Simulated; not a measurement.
# Phonon-limited resistivity of ThRu2 (Fd-3m), part 2 of 3

Aim: how strongly do electrons couple to phonons in ThRu2 (Fd-3m), and what resistivity does that give?

DFT PBEsol, scalar-relativistic, plane waves, PAW.

So far. Step 3 (Ground state at the measured cell): Against step 2 (now occupations Methfessel-Paxton and smearing width 0.2 eV), the free energy moves by +2.7 meV an atom. At -5.9 GPa the cell is away from the equilibrium volume of this level: left free, it would shrink. Step 4 (Phonons: q 2×2×2, k 4×4×4): Among the solved wavevectors the lowest mode, translations apart, is 26.9 cm⁻¹, so these are real on this k mesh.

### 5. Coupling and resistivity: q 2×2×2, k 4×4×4, scattering 8×8×8

The cheapest meshes give a first estimate and the cost of a run.

input.yaml

```yaml
crystal:
  lattice:
    - [0.0, 3.826, 3.826]
    - [3.826, 0.0, 3.826]
    - [3.826, 3.826, 0.0]
  atoms:
    - { symbol: Th, position: [0.0, 0.0, 0.0] }
    - { symbol: Th, position: [0.25, 0.25, 0.25] }
    - { symbol: Ru, position: [0.625, 0.625, 0.625] }
    - { symbol: Ru, position: [0.125, 0.625, 0.625] }
    - { symbol: Ru, position: [0.625, 0.625, 0.125] }
    - { symbol: Ru, position: [0.625, 0.125, 0.625] }
kpoints:
  mp_grid: { grid: [4, 4, 4] }
hamiltonian:
  xc: pbesol
scf:
  occupations: { method: methfessel_paxton, width: 0.2 }
output:
  eigenvalues: true
phonons:
  method: dfpt
  qmesh: [2, 2, 2]
  temperatures: { t_max: 400, t_step: 50 }
  qpath:
    path:
      - [[0.0, 0.0, 0.0], [0.5, 0.0, 0.5], [0.625, 0.25, 0.625]]
      - [[0.375, 0.375, 0.75], [0.0, 0.0, 0.0], [0.5, 0.5, 0.5], [0.5, 0.25, 0.75], [0.5, 0.0, 0.5]]
    npoints: 10
  electrical_resistivity:
    mesh: [8, 8, 8]
    temperatures: [20.0, 50.0, 77.0, 100.0, 150.0, 200.0, 300.0, 400.0]
  superconductivity: { mesh: [8, 8, 8], eliashberg_equations: false }
  electron_occupations: "off"
```

Launch:

```sh
$ dft run input.yaml --threads 4 --pin off --max-ram 20480MiB --backend cpu --events-out ev --progress --plain --runs-dir out
```

Numbers of over 12 decimals in the logs are rounded to 6 here.

The log of the run:

```text
[...]
Crystal: 6 atoms, lattice volume = 112.012 Å³
Basis set: ecut = 420 eV, 2133 PW (Γ), exchange–correlation on 80×80×80 points (8 copies of the dense FFT grid, shifted against one another)
Bands: 53, of which v1, the nominal top of the filled ones, is band 44 counted from 1 (43 counted from 0)
Symmetry: 48 space group operations
k-points: 8 of 64
[...]
SCF iter   1: F=—  HF=-49379.840913 eV  |F-HF|=—  |Δ(HF+E_count)|=         —  Δρ=9.65e-3  dr2=1.51e-1  ethr=1.77e-3  ⟨swp⟩=5.5  Hψ=1430  notcnv=0
[...]
SCF iter   9: F=-49379.820116 eV  HF=-49379.820116 eV  |F-HF|=7.28e-12  |Δ(HF+E_count)|=  1.46e-11  S|Δr|=    0.00e0  Δρ=4.44e-8  dr2=1.62e-12  ethr=1.00e-12  ⟨swp⟩=11.5  Hψ=2114  notcnv=0
SCF 1 converged in 9 iterations: F = -49379.820116 eV  dr2 = 1.62e-12
[...]
SCF iter   3: F=-49379.820116 eV  HF=-49379.820116 eV  |F-HF|=0.00e0  |Δ(HF+E_count)|=  1.46e-11  S|Δr|=    0.00e0  Δρ=8.55e-8  dr2=4.85e-12  ethr=1.00e-12  ⟨swp⟩=4.9  Hψ=873  notcnv=0
SCF 2 converged in 3 iterations: F = -49379.820116 eV  dr2 = 4.85e-12
[...]
SCF iter   1: F=—  HF=-49379.840913 eV  |F-HF|=—  |Δ(HF+E_count)|=         —  Δρ=9.65e-3  dr2=1.51e-1  ethr=1.77e-3  ⟨swp⟩=5.5  Hψ=1430  notcnv=0
[...]
SCF iter   9: F=-49379.820116 eV  HF=-49379.820116 eV  |F-HF|=0.00e0  |Δ(HF+E_count)|=  1.46e-11  S|Δr|=    0.00e0  Δρ=4.43e-8  dr2=1.61e-12  ethr=1.00e-12  ⟨swp⟩=3.0  Hψ=1027  notcnv=0
SCF 3 converged in 9 iterations: F = -49379.820116 eV  dr2 = 1.61e-12
[...]
SCF converged after 9 iterations
[...]
Free energy (F): -49379.820116 eV
[...]
Internal energy: -49379.818851 eV  (E = F + TS)
E sigma→0 (E₀):  -49379.819800 eV
Entropy (-TS):   -0.001265 eV (-0.211 meV/atom)
Fermi energy:    20.054916 eV
[...]
--- Band table (eV; the first three rows and the last of 8) ---
  k-point 0: bands = [... 40 lower, 19.7086, 19.7086, 19.8204, 19.8204, 21.0678, 21.0678, 21.0678, 21.5329, ... 5 higher]
  k-point 1: bands = [... 40 lower, 19.6485, 19.6741, 19.6741, 20.0723, 20.0723, 20.5755, 20.5783, 20.5783, ... 5 higher]
  k-point 2: bands = [... 40 lower, 19.3016, 19.6209, 19.6209, 20.2450, 20.2450, 20.4023, 20.4023, 20.8115, ... 5 higher]
  k-point 7: bands = [... 40 lower, 19.3506, 19.3506, 19.4039, 19.4039, 20.3404, 20.3404, 21.2272, 21.2272, ... 5 higher]
[...]
ASR residual: 4.882e-5 → 0.000e0 eV/Å²; symmetrization residual: 9.223e-8 eV/Å²
  ASR residual per site (eV/Å²): 1.35e-5 1.35e-5 4.88e-5 4.88e-5 4.88e-5 4.88e-5
[...]
--- Phonons (arbitrary-q DFPT): 3 irreducible q on the 2×2×2 mesh ---
[...]
interpolated dispersion: 62 rows × 18 modes
[...]
--- Electrical resistivity: potentials and phonons of a 2×2×2 supercell ---
  scattering by harmonic phonons alone, with no dipole-dipole term; scattering by other electrons, impurities, surfaces and spin disorder is left out, and so is spin–orbit coupling
  the resistivity is that of a variational response, whose dependence on the energy is improved iteratively
  at the Fermi level of each mesh (of a tensor a third of its trace):
           mesh   spin    states/(eV spin)  plasma energy (eV)         λ      λ_tr    ħω_log (meV)
          8×8×8                     4.5581              3.0222    2.0741    1.9583           8.750
          4×4×4                     8.7139              2.9739    1.7080    2.8131          10.060
  resistivity on the deck's mesh, µΩ·cm:
     T (K)       trace/3  mesh converged            xx            yy            zz    lowest order   relaxation time
     20.00      2.8494e0              no      2.8494e0      2.8494e0      2.8494e0        3.8989e0          2.9017e0
     50.00      2.5630e1              no      2.5630e1      2.5630e1      2.5630e1        2.8450e1          2.5936e1
     77.00      5.0998e1              no      5.0998e1      5.0998e1      5.0998e1        5.4318e1          5.1533e1
    100.00      7.2249e1              no      7.2249e1      7.2249e1      7.2249e1        7.5994e1          7.2963e1
    150.00      1.1559e2              no      1.1559e2      1.1559e2      1.1559e2        1.2085e2          1.1666e2
    200.00      1.5512e2              no      1.5512e2      1.5512e2      1.5512e2        1.6336e2          1.5653e2
    300.00      2.2268e2              no      2.2268e2      2.2268e2      2.2268e2        2.4446e2          2.2492e2
    400.00      2.7414e2              no      2.7414e2      2.7414e2      2.7414e2        3.2057e2          2.7726e2
  mean free path at 20 K (of a tensor a third of its trace): 77.3 nm by what each carries, 45.4 by the Fermi surface alone
  Hall coefficient in a weak field at 20 K (a third of the trace): 7.473e-10 m³/C (how far it moves between the two finest meshes is not known); by each state's relaxation time: 7.121e-10 m³/C; by a constant relaxation time: 5.988e-10 m³/C
[...]
the resistivity times a path that all electrons share, by the Fermi surface of the deck's mesh alone (a third of the trace): 1.294e-15 Ω·m²
  not converged in the mesh (λ; λ_tr; the resistivity at 20 K by 5.29 %; the resistivity at 50 K by 5.82 %; the resistivity at 77 K by 12.04 %; the resistivity at 100 K by 17.17 %; the resistivity at 150 K by 24.34 %; the resistivity at 200 K by 27.85 %; the resistivity at 300 K by 30.56 %; the resistivity at 400 K by 30.61 %): between neighbouring meshes, the two finest first, λ moves by 17.65 %, λ_tr by 43.65 % and the resistivity by up to 30.61 %; an estimate, no bound, puts it up to 4.0e-7 % above the Boltzmann equation's exact value after up to 4 iterations (at most 30 are made, fewer where the estimate is under 1.0e-6 % of each spin channel's own resistivity)
  vibrations of 8 cells: unjudged by the run; compare a larger repeat
  the changes of the potential over all sites missed a rigid shift's by 0.00 % (the site terms' by 0.01 %)
  between the force constants' wavevectors the phonons are obtained by Fourier interpolation alone: phonons.electron_occupations is off
--- Superconductivity: potentials and phonons of a 2×2×2 supercell ---
  pairing by harmonic phonons, in the closed forms alone; spin fluctuations are left out, and so is spin–orbit coupling
           mesh         λ    ħω_log (meV)  μ* declared at (meV)
          8×8×8    2.0741           8.750               11.029
          4×4×4    1.7080          10.060               12.794
  λ by the species' shares of the modes' patterns: Th 0.8171, Ru 1.2570
  transition temperature on the deck's mesh (K), isotropic and anisotropic, restricted to the Fermi surface (FSR) and over the full bandwidth (FBW), and the last with the density of states resolved in a narrower window:
        μ*   McMillan   Allen–Dynes      iso. FSR      iso. FBW    aniso. FSR    aniso. FBW  narrow window
      0.08     15.606        19.184             -             -             -             -              -
      0.10     14.966        18.091             -             -             -             -              -
      0.12     14.322        17.058             -             -             -             -              -
      0.13     13.998        16.561             -             -             -             -              -
      0.14     13.674        16.075             -             -             -             -              -
      0.16     13.023        15.134             -             -             -             -              -
      0.20     11.715        13.351             -             -             -             -              -
  not judged without the Eliashberg equations: between neighbouring meshes, the two finest first, λ moves by 17.65 %
  vibrations of 8 cells: unjudged by the run; compare a larger repeat
[...]
```

Wall time 1.8 min (4 threads of Arm Neoverse V2, shared host); peak memory 1.3 GiB.

This step gave:

```
resistivity at 300 K                 : 222.7 μΩ cm
coupling constant λ                  : 2.074
density of states at the Fermi level : 4.558 states/eV a spin and cell
log mean phonon energy ħω_log        : 8.75 meV
transport coupling constant λ_tr     : 1.958, 1.958, 1.958 (xx, yy, zz)
Drude plasma energy                  : 3.022, 3.022, 3.022 eV (xx, yy, zz)
resistivity times mean free path     : 12.94, 12.94, 12.94 × 10⁻¹⁶ Ω m² (xx, yy, zz)
second-moment phonon energy ħω₂      : 11.03 meV
```

The Eliashberg function α²F has structure finer than the step of the table below, so its rows give means over 1 meV, whole bins alone (the curve runs from 0.111 to 28.3 meV). Peaks (meV: height): α²F 7.2: 1.19, 8.3: 0.88, 9.4: 0.825, 11.4: 0.878, 13.4: 1.40, 14.1: 0.879, 15.4: 0.856; α²F tr 7.2: 1.13, 8.3: 0.902, 9.4: 0.741, 11.2: 0.769, 13.4: 1.34, 14.1: 0.859, 15.4: 0.744.

The Eliashberg function α²F by phonon energy; means over each step:

```csv
phonon energy (meV),α²F,α²F tr
1,4.6e-4,4.6e-4
2,0.0147,0.0130
3,0.0780,0.0673
4,0.218,0.196
5,0.395,0.370
6,0.580,0.539
7,1.04,0.962
8,0.819,0.817
9,0.645,0.605
10,0.667,0.634
11,0.768,0.710
12,0.501,0.496
13,0.707,0.703
14,0.715,0.702
15,0.566,0.520
16,0.406,0.372
17,0.177,0.166
18,0.353,0.338
19,0.583,0.565
20,0.243,0.240
21,0.0717,0.0693
22,0.0853,0.0788
23,0.157,0.138
24,0.141,0.116
25,0.136,0.129
26,0.135,0.134
27,0.0665,0.0633
```

Resistivity, by row:

```csv
T (K),ρ_xx (μΩ cm),ρ_yy,ρ_zz,"ρ by Ziman's lowest order, mean","ρ by relaxation times, mean",within 2 % of the coarser mesh
20,2.849,2.849,2.849,3.899,2.902,no
50,25.63,25.63,25.63,28.45,25.94,no
77,51,51,51,54.32,51.53,no
100,72.25,72.25,72.25,75.99,72.96,no
150,115.6,115.6,115.6,120.9,116.7,no
200,155.1,155.1,155.1,163.4,156.5,no
300,222.7,222.7,222.7,244.5,224.9,no
400,274.1,274.1,274.1,320.6,277.3,no
```

By its own test the run is not converged in the mesh. λ = 2.07 and 223 μΩ cm at 300 K. The run's own test puts 31 % between its two finest meshes on the component of the resistivity at 300 K that moves most, so it is not converged. By the run's own test λ moves by 18 % between its two finest scattering meshes.

### 6. Coupling and resistivity: q 2×2×2, k 6×6×6, scattering 8×8×8

The next rung changes the k mesh of the density and its response.

Changes to input.yaml since step 5:

```diff
@@ -13,3 +13,3 @@
 kpoints:
-  mp_grid: { grid: [4, 4, 4] }
+  mp_grid: { grid: [6, 6, 6] }
 hamiltonian:
@@ -33,2 +33 @@
   superconductivity: { mesh: [8, 8, 8], eliashberg_equations: false }
-  electron_occupations: "off"
```

The mesh is denser.

The log of the run:

```text
[...]
Crystal: 6 atoms, lattice volume = 112.012 Å³
Basis set: ecut = 420 eV, 2133 PW (Γ), exchange–correlation on 80×80×80 points (8 copies of the dense FFT grid, shifted against one another)
Bands: 53, of which v1, the nominal top of the filled ones, is band 44 counted from 1 (43 counted from 0)
Symmetry: 48 space group operations
k-points: 16 of 216
[...]
0.13     13.637        16.814             -             -             -             -              -
      0.14     13.355        16.339             -             -             -             -              -
      0.16     12.788        15.425             -             -             -             -              -
      0.20     11.647        13.714             -             -             -             -              -
[...]
vibrations of 8 cells: unjudged by the run; compare a larger repeat
[...]
[key lines of the parts left out:]
SCF converged after 9 iterations
Free energy (F): -49379.839505 eV
Fermi energy:    20.087655 eV
```

It took 7.9 min on 4 threads; peak memory 7.9 GiB; 31 min of CPU time.

This step gave:

```
zero point energy                                 : 0.1148 eV/cell
highest frequency, solved or plainly interpolated : 226.3 cm⁻¹
Debye temperature (second moment)                 : 210 K
resistivity at 300 K                              : 249.7 μΩ cm
coupling constant λ                               : 2.368
density of states at the Fermi level              : 4.56 states/eV a spin and cell
log mean phonon energy ħω_log                     : 7.805 meV
transport coupling constant λ_tr                  : 2.224, 2.224, 2.224 (xx, yy, zz)
Drude plasma energy                               : 3.03, 3.03, 3.03 eV (xx, yy, zz)
resistivity times mean free path                  : 12.8, 12.8, 12.8 × 10⁻¹⁶ Ω m² (xx, yy, zz)
second-moment phonon energy ħω₂                   : 10.32 meV
```

The Eliashberg function α²F has structure finer than the step of the table below, so its rows give means over 1 meV, whole bins alone (the curve runs from 0.11 to 27.9 meV). Peaks (meV: height): α²F 5.6: 0.870, 6.7: 1.31, 8.2: 0.925, 10.8: 0.969, 13.0: 1.08, 15.2: 1.17, 18.7: 0.816; α²F tr 5.6: 0.784, 6.7: 1.26, 8.2: 0.934, 10.8: 0.866, 13.0: 0.957, 15.2: 1.06, 18.7: 0.781.

Table of Eliashberg function α²F by phonon energy; means over each step:

```csv
phonon energy (meV),α²F,α²F tr
1,0.00111,0.00105
2,0.0348,0.0296
3,0.173,0.150
4,0.464,0.423
5,0.586,0.532
6,0.813,0.748
7,0.963,0.934
8,0.695,0.689
9,0.636,0.586
10,0.689,0.665
11,0.785,0.736
12,0.377,0.410
13,0.698,0.665
14,0.610,0.590
15,0.623,0.572
16,0.446,0.413
17,0.120,0.113
18,0.514,0.480
19,0.607,0.590
20,0.143,0.140
21,0.0870,0.0810
22,0.138,0.123
23,0.192,0.162
24,0.0944,0.0895
25,0.152,0.149
26,0.0762,0.0732
27,0.0439,0.0422
```

The self-energy step met imaginary modes, so this run fell back to plain Fourier phonons and is not comparable with runs that kept it. By its own test the run is not converged in the mesh. λ = 2.37 and 250 μΩ cm at 300 K, against 2.07 and 223 in the run with q 2×2×2, k 4×4×4, scattering 8×8×8 (+14.2 % and +12.1 %). The run's own test puts 29 % between its two finest meshes on the component of the resistivity at 300 K that moves most, more than that change; on the next coarser mesh the mean ρ changes by +15.5 % between the two runs, against +12.1 % on the finest. By the run's own test λ moves by 25 % between its two finest scattering meshes.

### 7. Electron–phonon run, another input

A variant of the input.

Changes to input.yaml since step 6:

```diff
@@ -13,3 +13,3 @@
 kpoints:
-  mp_grid: { grid: [6, 6, 6] }
+  mp_grid: { grid: [4, 4, 4], shift: [0.5, 0.5, 0.5] }
 hamiltonian:
@@ -18,2 +18,3 @@
   occupations: { method: methfessel_paxton, width: 0.2 }
+  max_iter: 100
 output:
@@ -32,2 +33,2 @@
     temperatures: [20.0, 50.0, 77.0, 100.0, 150.0, 200.0, 300.0, 400.0]
-  superconductivity: { mesh: [8, 8, 8], eliashberg_equations: false }
+  electron_occupations: { method: fermi_dirac, width: 0.05 }
```

The log of the run:

```text
Error: invalid value for `phonons.electron_occupations`: the points of kpoints.mp_grid are shifted off the zone's centre or by kpoints.further_shifts, and the electron–hole pairs need one unshifted mesh; or remove electron_occupations
```

The job ended after 0.25 s (4 threads; peak memory 0.12 GiB).

The program refused the input before any cycle.

The program's message: “Error: invalid value for `phonons.electron_occupations`: the points of kpoints.mp_grid are shifted off the zone's centre or by kpoints.further_shifts, and the electron–hole pairs need one unshifted me …”

The change that led to it: eocc = ["fd", 0.05].

The phonon self-energy needs an unshifted k mesh, so the shift has to go.

### 8. Electron–phonon run: finite displacements, step 0.005 Å, Methfessel–Paxton smearing of 0.1 eV

Finite displacements in a supercell are the other road to force constants and couplings; here with the base functional.

input.yaml, the sections that differ from step 7:

```yaml
kpoints:
  mp_grid: { grid: [4, 4, 4] }
scf:
  occupations: { method: methfessel_paxton, width: 0.1 }
phonons:
  method: fd
  supercell: [2, 2, 2]
  temperatures: { t_max: 400, t_step: 50 }
  qpath:
    path:
      - [[0.0, 0.0, 0.0], [0.5, 0.0, 0.5], [0.625, 0.25, 0.625]]
      - [[0.375, 0.375, 0.75], [0.0, 0.0, 0.0], [0.5, 0.5, 0.5], [0.5, 0.25, 0.75], [0.5, 0.0, 0.5]]
    npoints: 10
  electrical_resistivity:
    mesh: [8, 8, 8]
    temperatures: [20.0, 50.0, 77.0, 100.0, 150.0, 200.0, 300.0, 400.0]
  electron_occupations: "off"
  amplitude: 0.005
# crystal, hamiltonian, output: as in step 7
```

The log of the run:

```text
[the first part of the log is left out]
  atom  32  Th    -0.00000000     0.00000000     0.00000000
  atom  33  Ru     0.00000000    -0.00000000    -0.00000000
  atom  34  Ru     0.00000000    -0.00000000    -0.00000000
  atom  35  Ru     0.00000000     0.00000000     0.00000000
  atom  36  Ru    -0.00000000     0.00000000    -0.00000000
  atom  37  Th     0.00000000    -0.00000000    -0.00000000
  atom  38  Th    -0.00000000     0.00000000     0.00000000
  atom  39  Ru     0.00000000     0.00000000    -0.00000000
[...]
atom  45  Ru     0.00000000    -0.00000000    -0.00000000
  atom  46  Ru     0.00000000     0.00000000     0.00000000
  atom  47  Ru    -0.00000000     0.00000000     0.00000000
  atom  48  Ru    -0.00000000    -0.00000000    -0.00000000
  max |Σ_I F_I| component: 1.65e-17 eV/Å
--- Band table (eV) ---
  k-point 0: bands = ["-52.2592", "-52.2323", "-52.2323", "-52.2323", "-52.2323", "-52.2054", "-52.2054", "-52.2054", "-52.2054", "-52.2054", "-52.2054", "-52.1784", "-52.1784", "-52.1784", "-52.1784", "-52.1513", "-52.1513", "-52.1513", "-52.1513", "-52.1513", "-52.1513", "-52.1513", "-52.1513", "-52.1513", "-52.1513", "-52.1513", "-52.1513", "-52.1513", "-52.1513", "-52.1513", "-52.1513", "-52.1513", "-22.8484", "- [...]
  k-point 1: bands = ["-52.2480", "-52.2480", "-52.2245", "-52.2245", "-52.2245", "-52.2245", "-52.2245", "-52.2245", "-52.1864", "-52.1864", "-52.1864", "-52.1864", "-52.1864", "-52.1864", "-52.1627", "-52.1627", "-52.1513", "-52.1513", "-52.1513", "-52.1513", "-52.1513", "-52.1513", "-52.1513", "-52.1513", "-52.1513", "-52.1513", "-52.1513", "-52.1513", "-52.1513", "-52.1513", "-52.1513", "-52.1513", "-22.7786", "- [...]
  k-point 2: bands = ["-52.2435", "-52.2435", "-52.2324", "-52.2324", "-52.2324", "-52.2324", "-52.2054", "-52.2054", "-52.2054", "-52.2054", "-52.1784", "-52.1784", "-52.1784", "-52.1784", "-52.1672", "-52.1672", "-52.1513", "-52.1513", "-52.1513", "-52.1513", "-52.1513", "-52.1513", "-52.1513", "-52.1513", "-52.1513", "-52.1513", "-52.1513", "-52.1513", "-52.1513", "-52.1513", "-52.1513", "-52.1513", "-22.7482", "- [...]
--- Phonons: 3 displaced members + reference (amplitude 0.005 Å, Σ member SCF iterations 20) ---
  symmetry images taken by strict's conditions (phonons.symmetry_images: auto; settled by the scattering of the electrons by the phonons, which is asked for)
  ASR residual: 5.281e-4 → 0.000e0 eV/Å²; symmetrization residual: 1.007e-4 eV/Å²
  largest component of a force at the reference: 1.3e-17 eV/Å
  ASR residual per site (eV/Å²): 5.28e-4 5.28e-4 1.75e-4 1.75e-4 1.75e-4 1.75e-4
  Γ frequencies (cm⁻¹): 0.00 0.00 0.00 12.13 12.13 12.13 70.25 70.25 70.25 99.78 99.78 99.78 121.71 121.71 152.13 152.13 152.13 231.36
  density of states and harmonic sums: on the 14×14×14 q-mesh, interpolated from the force constants of a 2×2×2 supercell (no non-analytic term)
  largest difference from the sums on the solved wave vectors: F 7.48e-2 eV, S 2.98e-4 and C_V 1.12e-4 eV/K
  zero-point energy: 0.116194 eV/cell   skipped modes (ω ≤ 0): 15, of them read as no rigid motion or as one in doubt: 12 (7.872e-2 modes/cell left out, lowest -33.47 cm⁻¹)   left out of the sums: 4.43e-3 of the cell's modes: C_V's classical limit lies that fraction below 3 k_B per atom; for a crystal, a wire or a layer, F and S can be off by more, and a phonons.interpolated_qmesh denser along its periods is the remedy for the sampling
Error: electrical resistivity: the mode of lowest frequency at the wavevector [0.0000, 0.0000, -0.5000] is imaginary, -33.47 cm⁻¹ (written negative): the force constants describe an unstable lattice; relax the structure, enlarge phonons.supercell (under dfpt, kpoints.mp_grid), or, with a block electrical_resistivity or superconductivity, name a file of force constants under which the crystal is stable (phonons.electron_phonon_force_constants)
The harmonic force constants that this run solved are whole in <dir>
```

It took 2.2 min on 4 threads; peak memory 7.7 GiB.

The run ended with an error.

The program's message: “electrical resistivity: the mode of lowest frequency at the wavevector [0.0000, 0.0000, -0.5000] is imaginary, -33.47 cm⁻¹ (written negative): the force constants describe an unstable lattice; relax t …”

The run stops because a mode is imaginary on the scattering mesh, where no scattering rate is defined; denser k meshes, other smearings and, between solved wavevectors, finer q meshes show whether the instability is real.

(Continued in part 3 of 3.)

[Logs are printed without paths, hosts, clocks, repeated set-up lines and the standing remarks that a program may print on its own settings, such as how far it seeks lower states.]

[Hosts, paths, dates, database ids (printed as entryN), source tags and the programs' standing remarks are cut or masked in the printed files.]
